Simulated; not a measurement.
## Quasiparticle gap of Ge3H2 (hydrogen-terminated (001) film, symmetric dihydride, 6 layers)

How far does one-shot GW move the PBEsol gap of Ge3H2 (hydrogen-terminated (001) film, symmetric dihydride, 6 layers)?

Method: PBEsol, then G0W0 on it, plane waves, PAW.

### 1. Starting point

The cell holds 10 atoms: 6 Ge and 4 H. Its edges and angles: a = 4.001 Å, b = 4.001 Å, c = 40.900 Å, α = 90.0°, β = 90.0°, γ = 90.0°. It derives from Ge. Vacuum lies along c.

The structure was relaxed with PBEsol (ions only). The runs that relaxed it are not among those shown. The Coulomb interaction is cut off across the vacuum.

The logs state that the PAW files were generated under PBE.

### 2. The PBEsol band structure

Levels along a band path and on the mesh show where this functional puts the band edges.

This step: DFT, PBEsol, plane waves, PAW; PAW set soft_1.

input.yaml reads:

```yaml
crystal:
  lattice:
    - [4.000810168, 0.0, 0.0]
    - [0.0, 4.000810168, 0.0]
    - [0.0, 0.0, 40.9]
  atoms:
    - { symbol: Ge, position: [0.0, 0.0, 0.4145041063] }
    - { symbol: Ge, position: [0.5, 0.0, 0.4482977143] }
    - { symbol: Ge, position: [0.5, 0.5, 0.4827847424] }
    - { symbol: Ge, position: [0.0, 0.5, 0.5172152576] }
    - { symbol: Ge, position: [0.0, 0.0, 0.5517022857] }
    - { symbol: Ge, position: [0.5, 0.0, 0.5854958937] }
    - { symbol: H, position: [0.0, 0.6953362577, 0.3916264296] }
    - { symbol: H, position: [1.0, 0.3046637423, 0.3916264296] }
    - { symbol: H, position: [0.5, 0.6953362577, 0.6083735704] }
    - { symbol: H, position: [0.5, 0.3046637423, 0.6083735704] }
  periodic: [true, true, false]
kpoints:
  mp_grid: { grid: [6, 6, 1] }
  band_path:
    path: [[0, 0, 0], [0.5, 0, 0], [0.5, 0.5, 0], [0, 0.5, 0], [0, 0, 0]]
    npoints: 10
hamiltonian:
  xc: pbesol
  pseudopotentials: { kind: paw, paw: { folder: soft_1 }, xc_functional: pbe }
scf:
  occupations: { method: fermi_dirac, width: 0.02 }
  n_extra_bands: 7
output:
  eigenvalues: true
  write_density: true
  write_potential: true
  elf: true
  volumetric_format: npy
```

Launch:

```
dft run input.yaml --threads 3 --pin off --max-ram 92160MiB --backend cuda --events-out ev --progress --plain --runs-dir out --devices 1 --max-vram 13GiB
```

Numbers of over 12 decimals in the logs are rounded to 6 here.

The log of the run:

```text
scf.n_extra_bands = 7 over 44 filled bands (N_el = 88.0): the run solves 51 bands
GPUs: using 1 of 1 available (devices: 1).
Engine: dft, x86_64-unknown-linux-gnu
Pseudopotentials: kind: paw
Pseudopotential: Ge, paw, valence charge 14, recommended cutoff 420 eV (normal), soft_1/Ge.paw
Pseudopotential: H, paw, valence charge 1, recommended cutoff 420 eV (normal), soft_1/H.paw
Functional definition: PBEsol
  exchange = pbesol_x
  correlation = pbesol_c
device memory: the entry about to start is reckoned to put 6.3 GiB on a device that reports 55.8 GiB free (of which the cap on the GPU budget leaves the run 13.0 GiB)
GPU FFT provider: cuFFT
GPU libraries: cuBLAS 13.8.2, cuFFT 12.4.0, cuSOLVER 12.3.4
Crystal: 10 atoms, lattice volume = 654.665 Å³
Basis set: ecut = 420 eV, 12809 PW (Γ)
Bands: 51, of which v1, the nominal top of the filled ones, is band 44 counted from 1 (43 counted from 0)
Symmetry: 8 space group operations
Space group: Pmma (ITA 51), of the structure as read, at distance tolerance 8.7e-5 Å
k-points: 16 of 36
Non-local potential: Ge, projectors of the file, l = 0: 2, l = 1: 2, l = 2: 3, l = 3: 1
Non-local potential: H, projectors of the file, l = 0: 2, l = 1: 1
PAW form: soft (Blöchl's): semilocal exchange-correlation on the pseudo side does not see the compensation charge
PAW frozen core: Ge, regenerated for the run's functional, and the local potential with it (the file was generated under x = pbe(κ = 0.804, μ = 0.219515), c = pbe(β = 0.066725))
PAW one-centre angular grid: Ge, 590 points (default); XC on 64 Gauss nodes
PAW one-centre angular grid: H, 110 points (default); XC on 64 Gauss nodes
Initial density: superposition of atomic densities (neutral atoms: chi_scale 0, normalization atom)
Initial wavefunctions: pseudopotential atomic-orbital guess
GPU buffer pool allocated for 209952 grid points (all kernels)
GPU transforms: local potential and band sums: pruned to the plane-wave sphere, on 27×27×288
Functional: x = pbesol(κ = 0.804, μ = 0.123457), c = pbesol(β = 0.046)
SCF iter   1: F=—  HF=-25583.366107 eV  |F-HF|=—  |Δ(HF+E_count)|=         —  Δρ=2.63e-2  dr2=3.84e0  ethr=3.10e-3  ⟨swp⟩=12.6  Hψ=3793  notcnv=0
preconditioner: auto → Resta (q_TF=auto, 1.953 Å⁻¹)  ε∞=1.4  [insulator: Δε(μ)=1.288 eV  Ē_g=21.342 eV  σ=0.020 eV  W_gap=1.00  n_scr=84 (ndim 8)  ℏωp=13.6 eV  f_vac=0.717  D(μ)=0.00/eV (n_scr^D=0)  ε∞_Penn≈1.4  vacuum switching on, ρ_ref=3.3e-2 e/Å³]
SCF iter   2: F=—  HF=-25582.485669 eV  |F-HF|=—  |Δ(HF+E_count)|=   8.80e-1  Δρ=1.11e-2  dr2=8.56e-1  ethr=3.10e-3  ⟨swp⟩=3.2  Hψ=1232  notcnv=0  defer=39
SCF iter   3: F=—  HF=-25582.605019 eV  |F-HF|=—  |Δ(HF+E_count)|=   1.19e-1  Δρ=5.30e-3  dr2=1.88e0  ethr=9.73e-4  ⟨swp⟩=5.2  Hψ=1546  notcnv=0  defer=38
SCF iter   4: F=—  HF=-25582.291181 eV  |F-HF|=—  |Δ(HF+E_count)|=   3.14e-1  Δρ=1.31e-3  dr2=8.90e-3  ethr=9.73e-4  ⟨swp⟩=3.9  Hψ=1253  notcnv=0  defer=40
SCF iter   5: F=—  HF=-25582.290252 eV  |F-HF|=—  |Δ(HF+E_count)|=   9.29e-4  Δρ=4.60e-4  dr2=6.24e-4  ethr=1.01e-5  ⟨swp⟩=3.4  Hψ=1316  notcnv=0  defer=40
SCF iter   6: F=—  HF=-25582.290570 eV  |F-HF|=—  |Δ(HF+E_count)|=   3.18e-4  Δρ=8.53e-5  dr2=3.23e-5  ethr=7.09e-7  ⟨swp⟩=3.6  Hψ=1696  notcnv=0  defer=40
SCF iter   7: F=—  HF=-25582.290814 eV  |F-HF|=—  |Δ(HF+E_count)|=   2.44e-4  Δρ=2.15e-5  dr2=2.49e-6  ethr=3.67e-8  ⟨swp⟩=2.6  Hψ=1518  notcnv=0  defer=40
SCF iter   8: F=—  HF=-25582.290815 eV  |F-HF|=—  |Δ(HF+E_count)|=   7.16e-7  Δρ=7.28e-6  dr2=2.69e-7  ethr=2.83e-9  ⟨swp⟩=3.0  Hψ=1649  notcnv=0  defer=40
SCF iter   9: F=-25582.290815 eV  HF=-25582.290815 eV  |F-HF|=3.79e-9  |Δ(HF+E_count)|=   3.15e-7  Δρ=1.43e-6  dr2=9.51e-9  ethr=1.14e-10  ⟨swp⟩=14.9  Hψ=3522  notcnv=0
SCF 1 converged in 9 iterations: F = -25582.290815 eV  dr2 = 9.51e-9
  greatest PAW one-centre occupation: 0.998 electrons in one spin orbital (limit 2), on the Ge atom at site 5 (counted from 0), in its partial waves of l = 2
device memory: the entry about to start is reckoned to put 4.7 GiB on a device that reports 48.1 GiB free (of which the cap on the GPU budget leaves the run 13.0 GiB)
NSCF: frozen V_eff on 41 k-points
WARN: The output density's exchange-correlation potential varies sharply where the density is thin. Do not read a vacuum level from v_tot or v_xc, or from such a field of the output density. On a cell that repeats whose density bears no net charge and no dipole along the vacuum's axis use v_es (v_loc + v_h of the components); under efield.dipole_correction with no amplitude use v_es + v_field, which holds any externa [...]
SCF converged after 9 iterations
Free energy (F): -25582.290815 eV
Harris-Foulkes:  -25582.290815 eV  (|F-HF|=3.79e-9)
Internal energy: -25582.290815 eV  (E = F + TS)
E sigma→0 (E₀):  -25582.290815 eV
Fermi energy:    -4.128438 eV
--- Per-component energies (eV) ---
  E_band       = -1997.967774
  E_kinetic    = 610.480078
  E_local      = -332816.289123  (includes V_loc(G=0)·N_el)
  E_nonlocal   = 1322.497990
  E_hartree    = 165540.100432
  E_xc         = -460.351987
  E_vxc        = -434.991181  (∫ρ·V_xc dr)
  E_paw        = -11840.467770  (= ΣΔE_a)
  E_vpaw       = -1759.868470  (= ΣTr[D̂ρ^β])
  E_aug_tail   = -0.003594  (compensation charges beyond the density's cutoff)
  E_ewald      = 152056.235533
  E_core_change = 5.507627  (= ΣΔE_core)
  E_smearing   = -0.000000  (= −TS)
  E_closure    = 0.000000  (closes the sum)
  Σ components = -25582.290815   (vs F -25582.290815, Δ=0.00e0)
--- Band table (eV; the first three rows and the last of 16) ---
  k-point 0: bands = [... 40 lower, -5.9854, -5.8774, -4.7613, -4.7482, -3.5188, -3.2591, -3.0565, -2.3413, ... 3 higher]
  k-point 1: bands = [... 40 lower, -6.1971, -5.8714, -5.2655, -4.8010, -3.0322, -2.8165, -2.6678, -1.6471 (-1.6471°), ... 3 higher]
  k-point 2: bands = [... 40 lower, -6.2202, -5.8187, -5.6178, -5.0284, -3.0921, -2.9290, -2.4593, -1.0166, ... 3 higher]
  k-point 15: bands = [... 40 lower, -7.6320, -7.6320, -7.2651, -7.2651, -2.8043, -2.8043, -2.1822, -2.1822, ... 3 higher]
  ° read free of the cell's end (the report's vacuum.weakly_bound_levels)
```

It took 17 s on 1 × NVIDIA H100 80GB HBM3 (shared by 6 runs) with 3 threads of AMD EPYC 7R13 (Zen 3), shared host; peak memory 1.2 GiB; 19 s of CPU time.

In the SCF lines HF is the Harris–Foulkes energy and dr2 the Hartree energy of the density residual, in eV; the loop may stop once dr2 is under the threshold and the program's other checks hold. Hψ counts applications of the Hamiltonian.

Numbers from this step:

```yaml
filled_bands: 44
gap: 1.229 eV
valence_top_at: Γ
conduction_bottom_at: Γ
least_direct_gap: 1.229 eV
cell_height: 40.9 Å
thickness_between_outer_atoms: 8.865 Å
ionisation_potential_top_face: 4.748 eV
electron_affinity_top_face: 3.519 eV
```

Over mesh and path the gap is 1.229 eV, direct, at k = Γ. The program's warnings for this run: xc potential rough in thin density.

Electronic bands along the path, in eV, zero at the top of the highest nominally filled band:

| point | band 41 | band 42 | band 43 | band 44 | band 45 | band 46 | band 47 | band 48 |
| --- | --- | --- | --- | --- | --- | --- | --- | --- |
| Γ | -1.24 | -1.13 | -0.01 | 0.00 | 1.23 | 1.49 | 1.69 | 2.41 |
| halfway | -1.84 | -1.14 | -0.99 | -0.19 | 1.78 | 1.79 | 2.68 | 3.76 |
| X | -1.63 | -1.63 | -0.82 | -0.82 | 1.50 | 1.50 | 3.48 | 3.48 |
| halfway | -2.48 | -2.48 | -1.85 | -1.85 | 2.62 | 2.62 | 2.95 | 2.95 |
| S | -2.88 | -2.88 | -2.52 | -2.52 | 1.94 | 1.94 | 2.57 | 2.57 |
| halfway | -2.42 | -2.19 | -2.12 | -1.65 | 2.18 | 2.66 | 2.81 | 3.57 |
| Y | -1.14 | -0.84 | -0.78 | -0.73 | 1.30 | 1.94 | 2.57 | 3.75 |
| halfway | -1.67 | -1.00 | -0.63 | -0.13 | 1.66 | 1.90 | 2.18 | 3.56 |
| Γ | -1.24 | -1.13 | -0.01 | 0.00 | 1.23 | 1.49 | 1.69 | 2.41 |

Valence density in the cb plane at fractional x = 0.000, with atoms of Ge and H within 0.2 Å of it. It is the smooth field of the valence electrons, not physical close to the nuclei.

Values in e/Å³, 6 rows by 16 columns, each cell a mean:
```
 8  1  0  0  0  1  8  0  0  0  0  0  0  0  0  0
 1  0  0  0  0  1  0  0  0  0  0  0  0  0  0  0
 0  0  0  0 11  6  0  0  0  0  0  0  0  0  0  0
 0  0  0  0  6  3  0  0  0  0  0  0  0  0  0  0
 1  0  0  0  0  1  1  0  0  0  0  0  0  0  0  0
15  2  0  0  0  2 15  0  0  0  0  0  0  0  0  0
```
Columns run along c (16.0 Å, from fractional 0.40 to 0.79 of the cell), rows up along b (4.0 Å). Atoms in or near the plane, at fractional coordinates: Ge at (0.41, 0.00), Ge at (0.52, 0.50), Ge at (0.55, 0.00).

Electrostatic potential energy in the cb plane at fractional x = 0.000, with atoms of Ge and H within 0.2 Å of it. With pseudopotentials it is smooth inside the atoms' cores, unlike the true potential.

Ten even steps from '0' (-28 eV) to '9' (0 eV), each cell a mean:
```
99999999999999999999830110489999999861110279
99999999999999999999751002689999998874001589
99999999999999999998304557899999875456556799
99999999999999999998205888999999840014788999
99999999999999999999768999999998610101689999
99999999999999999999888999999998601210689999
99999999999999999998526899999999720002789999
99999999999999999998204778899999863235777899
99999999999999999999623225799999987775223689
99999999999999999999840001589999999862000379
99999999999999999999830210489999999850121168
```
Columns run along c (16.0 Å, from fractional 0.21 to 0.60 of the cell; values clipped at the 3rd and 97th percentile), rows up along b (4.0 Å). Atoms in or near the plane, at fractional coordinates: Ge at (0.41, 0.00), Ge at (0.52, 0.50), Ge at (0.55, 0.00), H at (0.39, 0.70), H at (0.39, 0.30).

### 3. The quasiparticle correction

G0W0 replaces the xc potential by a self-energy built once from the orbitals of the start. Levels are corrected in the window of bands that the input names, at points of the mesh.

This step: G0W0 on PBEsol, plane waves, PAW; PAW set soft_1.

input.yaml, the sections that differ from step 2:

```yaml
kpoints:
  mp_grid: { grid: [4, 4, 1] }
scf:
  occupations: { method: fixed }
  convergence: { dr2_threshold: 1.0e-10 }
gw:
  n_empty_bands: 965
  ecut_chi: 75.0
  qp_bands: [v3, c3]
  qp_kpoints: band_edges
  screening: { model: contour_deformation }
# crystal, hamiltonian: as in step 2
# output: removed
```

The log of the run:

```text
GPUs: using 1 of 1 available (devices: 1).
[...]
GPU FFT provider: cuFFT
GPU libraries: cuBLAS 13.8.2, cuFFT 12.4.0, cuSOLVER 12.3.4
Crystal: 10 atoms, lattice volume = 654.665 Å³
Basis set: ecut = 420 eV, 12809 PW (Γ)
Bands: 54, of which v1, the nominal top of the filled ones, is band 44 counted from 1 (43 counted from 0)
Symmetry: 8 space group operations
[...]
k-points: 9 of 16
[...]
GPU buffer pool allocated for 209952 grid points (all kernels)
[...]
SCF iter   1: F=—  HF=-25583.161199 eV  |F-HF|=—  |Δ(HF+E_count)|=         —  Δρ=2.65e-2  dr2=3.91e0  ethr=3.10e-3  ⟨swp⟩=5.8  Hψ=1727  notcnv=0  defer=68
[...]
SCF iter  11: F=-25582.070505 eV  HF=-25582.070505 eV  |F-HF|=5.82e-11  |Δ(HF+E_count)|=  2.26e-10  Δρ=1.06e-7  dr2=5.57e-11  ethr=1.00e-12  ⟨swp⟩=18.1  Hψ=2627  notcnv=0
SCF 1 converged in 11 iterations: F = -25582.070505 eV  dr2 = 5.57e-11
[...]
NSCF: frozen V_eff on 9 k-points
the band table was solved once the SCF had ended and its energy, with any forces and stress, was formed, with the checks that follow a solve (2333 applications of the Hamiltonian). They found nothing against the state; the energy, forces and stress were not computed again (output.eigenvalues in the input reference)
[...]
G₀W₀ screening: q 1/9
[... further progress lines ...]
SCF converged after 11 iterations
Free energy (F): -25582.070505 eV
[...]
Internal energy: -25582.070505 eV  (E = F + TS)
E sigma→0 (E₀):  -25582.070505 eV
Fermi energy:    -4.710460 eV
[...]
--- Band table (eV; the first three rows and the last of 9) ---
  k-point 0: bands = [... 40 lower, -5.9518, -5.8471, -4.7241, -4.7105, -3.4887, -3.2261, -3.0224, -2.3123, ... 6 higher]
  k-point 1: bands = [... 40 lower, -6.3820, -5.7158, -5.3483, -4.8411, -3.0594, -2.8189, -2.5339, -1.1591 (-1.1591°), ... 6 higher]
  k-point 2: bands = [... 40 lower, -5.8526, -5.5501, -5.4976, -5.4405, -3.4109, -2.7758, -2.1511, -0.9707, ... 6 higher]
  k-point 8: bands = [... 40 lower, -7.5942, -7.5942, -7.2345, -7.2345, -2.7729, -2.7729, -2.1497, -2.1497, ... 6 higher]
  ° read free of the cell's end (the report's vacuum.weakly_bound_levels)
--- G₀W₀: contour deformation, 7 samples at zero and on the imaginary axis and 2 off it, 16 q-points, 965 empty bands' worth ---
  eigenvalues of the whole cell's RPA ε∞ on this k-mesh (on a slab, of 1 + 4πα/V) = 1.2154, 6.5220, 6.5982; static W/v taken at q = 0 is 0.340702
  bands read: the sum over 1009 bands ends inside a degenerate multiplet in 3 slots, whose members it reads at an even weight; the widest, k=6: bands 1009 to 1010 (counted from 1) at 1/2 each
  gw.qp_kpoints: band_edges: 6 of 9 stored k-points solved, in 1 pass; an edge of the gap read off the rows below is read off those points alone
    valence top: of the k-points left out ik 4 came nearest to being solved in a further pass, in band 44 (counted from 1, as in the quasiparticle table): it holds the edge there only if its correction is more favourable than any solved in that band by at least 1.081 eV; those differ by 0.163 eV
    conduction bottom: of the k-points left out ik 5 came nearest to being solved in a further pass, in band 45 (counted from 1, as in the quasiparticle table): it holds the edge there only if its correction is more favourable than any solved in that band by at least 0.702 eV; those differ by 0.246 eV
    ik  band        ε_KS         Σx   Σc(E_QP)       V_xc       Z   E_QP_lin       E_QP  E_QP is
     0    42     -5.8471   -15.2115     1.1107   -13.8472  0.7285    -6.1030    -6.1006  root
     0    43     -4.7241   -15.2354     0.9895   -13.9191  0.7354    -5.0546    -5.0509  root
     0    44     -4.7105   -15.7444     1.2349   -14.0990  0.7340    -5.1271    -5.1209  root
     0    45     -3.4887    -9.3489    -3.5086   -13.3142  0.7451    -3.0241    -3.0321  root
     0    46     -3.2261    -7.4594    -3.6283   -11.3398  0.7445    -2.9717    -2.9740  root
     0    47     -3.0224    -8.8257    -3.6552   -12.8886  0.7431    -2.6085    -2.6148  root
     1    42     -5.7158   -15.3012     1.4238   -13.4497  0.7205    -6.1475    -6.1434  root
     1    43     -5.3483   -15.2930     1.2512   -13.6419  0.7313    -5.7542    -5.7482  root
     1    44     -4.8411   -15.4251     1.0766   -14.0071  0.7340    -5.1867    -5.1825  root
     1    45     -3.0594    -8.5791    -3.5474   -12.5324  0.7431    -2.6471    -2.6535  root
     1    46     -2.8189    -7.9125    -3.6997   -11.9145  0.7412    -2.5133    -2.5167  root
     1    47     -2.5339    -9.7150    -3.6661   -13.8539  0.7369    -2.0510    -2.0611  root
     2    42     -5.5501   -15.3767     1.3538   -13.6564  0.7293    -5.9215    -5.9165  root
     2    43     -5.4976   -15.4625     1.3674   -13.6800  0.7250    -5.9203    -5.9127  root
     2    44     -5.4405   -15.5168     1.3549   -13.7529  0.7263    -5.8564    -5.8495  root
     2    45     -3.4109    -9.1288    -3.4731   -12.9958  0.7431    -3.0114    -3.0171  root
     2    46     -2.7758    -9.5338    -3.5736   -13.5523  0.7393    -2.3231    -2.3310  root
     2    47     -2.1511    -8.5325    -3.9223   -12.9100  0.7312    -1.6841    -1.6958  root
     3    42     -5.8583   -15.9626     1.8395   -13.5621  0.7165    -6.4276    -6.4192  root
     3    43     -5.7069   -14.5545     1.0889   -13.1439  0.7297    -6.0326    -6.0287  root
     3    44     -4.9008   -15.7021     1.2506   -14.0547  0.7328    -5.3035    -5.2977  root
     3    45     -2.9323    -8.3137    -3.6897   -12.3620  0.7427    -2.5688    -2.5736  root
     3    46     -2.9216    -9.4304    -3.6798   -13.5711  0.7401    -2.4525    -2.4608  root
     3    47     -2.0432    -7.3612    -3.7271   -11.4360  0.7420    -1.6905    -1.6955  root
     6    42     -6.3594   -16.9153     2.5361   -13.5917  0.7084    -7.1838    -7.1469  root
     6    43     -5.5274   -15.3873     1.3479   -13.6638  0.7286    -5.9084    -5.9030  root
     6    44     -5.5274   -15.3873     1.3479   -13.6638  0.7286    -5.9084    -5.9030  root
     6    45     -3.2132    -9.0824    -3.5773   -13.0866  0.7439    -2.7794    -2.7863  root
     6    46     -3.2132    -9.0824    -3.5773   -13.0866  0.7439    -2.7794    -2.7863  root
     6    47     -1.2384    -7.7364    -4.0400   -12.2278  0.7307    -0.7784    -0.7871  root
     8    42     -7.5942   -14.6153     1.9790   -12.2267  0.7044    -8.0121    -8.0038  root
     8    43     -7.2345   -15.1816     2.0437   -12.6339  0.7052    -7.7510    -7.7385  root
     8    44     -7.2345   -15.1816     2.0437   -12.6339  0.7052    -7.7510    -7.7385  root
     8    45     -2.7729    -6.8273    -3.6023   -10.6402  0.7464    -2.5608    -2.5623  root
     8    46     -2.7729    -6.8273    -3.6023   -10.6402  0.7464    -2.5608    -2.5623  root
     8    47     -2.1497    -7.3705    -3.7174   -11.3417  0.7434    -1.8936    -1.8959  root
```

Elapsed: 55 s, on 1 × NVIDIA H100 80GB HBM3 (shared by 6 runs) with 3 threads; peak memory 4.9 GiB; 91 s of CPU time.

Numbers from this step:

| Quantity | Value |
| --- | --- |
| bands summed | 1009 |
| plane waves in the screening matrix | 925 |
| q-points in the mesh | 16 |
| G0W0 gap over the corrected points | 2.019 eV |
| k of the valence top | 0, 0, 0 |
| k of the conduction bottom | 0, 0, 0 |
| starting gap on the mesh | 1.222 eV |
| Z at the valence top | 0.7354 |
| Z at the conduction bottom | 0.7451 |
| least direct G0W0 gap over the corrected points | 2.019 eV |

Over 6 of 9 irreducible mesh points the G0W0 gap is 2.019 eV, direct, at k = Γ. The PBEsol gap of this run on the mesh is 1.222 eV. Other states bound it: the two that bound the G0W0 gap lie 1.235 eV apart in PBEsol, so state for state the correction is 2.019 − 1.235 = +0.784 eV, while gap against gap it is 2.019 − 1.222 = +0.797 eV. The start of this run differs from the step before in mesh (6×6×1 and 4×4×1).

Labels follow the order of the start: v1 is the top filled band, c1 the lowest empty one; levels that stay degenerate share a row, the window can cut a multiplet, doubted levels are not marked in this list, bands outside the window were not corrected, and the list may be a part of the corrected levels. The levels before and after the correction (eV, zero at the valence-band top of each column):

|  | conduction bottom | valence top |
| --- | --- | --- |
| Kohn-Sham | 1.22 | 0.00 |
| G0W0 | 2.02 | 0.00 |

|  | level | occupation | energy (eV) |
| --- | --- | --- | --- |
| Kohn-Sham | Γ v3 | 2 | -1.137 |
| Kohn-Sham | Γ v2 | 2 | -0.014 |
| Kohn-Sham | Γ v1 | 2 | 0.000 |
| Kohn-Sham | Γ c1 | 0 | 1.222 |
| Kohn-Sham | Γ c2 | 0 | 1.484 |
| Kohn-Sham | Γ c3 | 0 | 1.688 |
| G0W0 | Γ v3 | 2 | -1.050 |
| G0W0 | Γ v2 | 2 | 0.000 |
| G0W0 | Γ v1 | 2 | -0.070 |
| G0W0 | Γ c1 | 0 | 2.019 |
| G0W0 | Γ c2 | 0 | 2.077 |
| G0W0 | Γ c3 | 0 | 2.436 |

The parts of the quasiparticle energy for the two states that bound the G0W0 gap, in eV on the run's own scale (QP = start + Σx + Σc − Vxc, with Σc at the quasiparticle energy):

| edge | k | band | start | Σx | Σc | Vxc | Z | QP |
| --- | --- | --- | --- | --- | --- | --- | --- | --- |
| valence top | Γ | 43 | −4.724 | −15.235 | 0.990 | −13.919 | 0.735 | −5.051 |
| conduction bottom | Γ | 45 | −3.489 | −9.349 | −3.509 | −13.314 | 0.745 | −3.032 |

[end of part 1 of 2]

[Paths, hosts, dates, memory and timing lines, banners, echoed tables and standing remarks are left out of the program output.]

[Logs are printed without paths, hosts, clocks, repeated set-up lines and the standing remarks that a program may print on its own settings, such as how far it seeks lower states.]

[Runs of the session that timed out or met a known fault of the program may be left out.]

[Cells called generated may have been cut or substituted from an entry of the Crystallography Open Database or the Materials Project.]

[Hosts, paths, dates, database ids (printed as entryN), source tags and the programs' standing remarks are cut or masked in the printed files.]
